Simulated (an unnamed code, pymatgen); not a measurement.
# Indexing a powder pattern

A single-phase powder gives the lines below with Cu Kα (mean) X-rays, λ = 1.54184 Å. Its formula is NaMn.

Calculated pattern (pymatgen): kinematic powder X-ray diffraction, neutral independent atoms without anomalous dispersion, Lorentz-polarisation factor of an unpolarised beam without monochromator, isotropic B of 0.42 Å² (Mn) and 0.46 Å² (Na). Listed are all lines between 10° and 120°.

```
 2θ (°)   d (Å)      I
 24.731  3.5999   20.6
 35.258  2.5455  100.0
 43.544  2.0784    5.4
 50.719  1.8000   15.8
 57.221  1.6099    6.5
 63.277  1.4697   29.2
 74.559  1.2728    8.2
 79.949  1.2000    2.8
 85.250  1.1384   10.7
 90.511  1.0854    1.7
 95.776  1.0392    2.6
101.090  0.9984    1.4
106.504  0.9621   13.4
117.873  0.9000    1.6
```

Find the lattice, the cell and the symmetry.

Take 1/d² = (2 sin θ/λ)² for each line. The values are whole multiples N of one number, 0.077164 Å⁻², so the metric is cubic with N = h² + k² + l².

```
 2θ (°)  1/d² (Å⁻²)   N       hkl  a = d√N (Å)
 24.731     0.07716   1       100       3.6000
 35.258     0.15433   2       110       3.5999
 43.544     0.23149   3       111       3.6000
 50.719     0.30865   4       200       3.5999
 57.221     0.38582   5       210       3.5999
 63.277     0.46299   6       211       3.5999
 74.559     0.61731   8       220       3.5999
 79.949     0.69447   9  221, 300       3.5999
 85.250     0.77163  10       310       3.5999
 90.511     0.84880  11       311       3.5999
 95.776     0.92597  12       222       3.5999
101.090     1.00313  13       320       3.5999
106.504     1.08030  14       321       3.5999
117.873     1.23462  16       400       3.5999
```

Cell: a = 3.5999 Å; volume 46.7 Å³.

In the true structure no condition holds for general hkl: the lattice is primitive. The space group sets no further condition on zones or rows. Absences alone leave P23, Pm-3, P432, P-43m and Pm-3m; intensities must choose among them.

In the model, 1 formula unit of NaMn fills the cell, 23.3 Å³ a site, density 2.77 g/cm³.

The pattern was computed from this structure, NaMn, Pm-3m (no. 221):

| site | atom | x | y | z |
| --- | --- | --- | --- | --- |
| 1b | Mn | 1/2 | 1/2 | 1/2 |
| 1a | Na | 0 | 0 | 0 |

The structure is made up (other elements in a known structure type) and was relaxed with DFT (PBE) in that symmetry; it need not be stable.

Wall times of the underlying runs (NaMn), all on 4 threads of Arm Neoverse V1, shared host:

| program | run | level | atoms | k-mesh | cutoff | wall time |
| --- | --- | --- | --- | --- | --- | --- |
| pymatgen | X-ray powder pattern | – | – | – | – | 1.4 s |
| unnamed code | cell relaxation | PBE, spin-polarised | 2 | 8×8×8 | 420 eV | 5.3 s |

[Logs are printed without paths, hosts, clocks, repeated set-up lines and the standing remarks that a program may print on its own settings, such as how far it seeks lower states.]

[A formula made up here can match a known compound.]
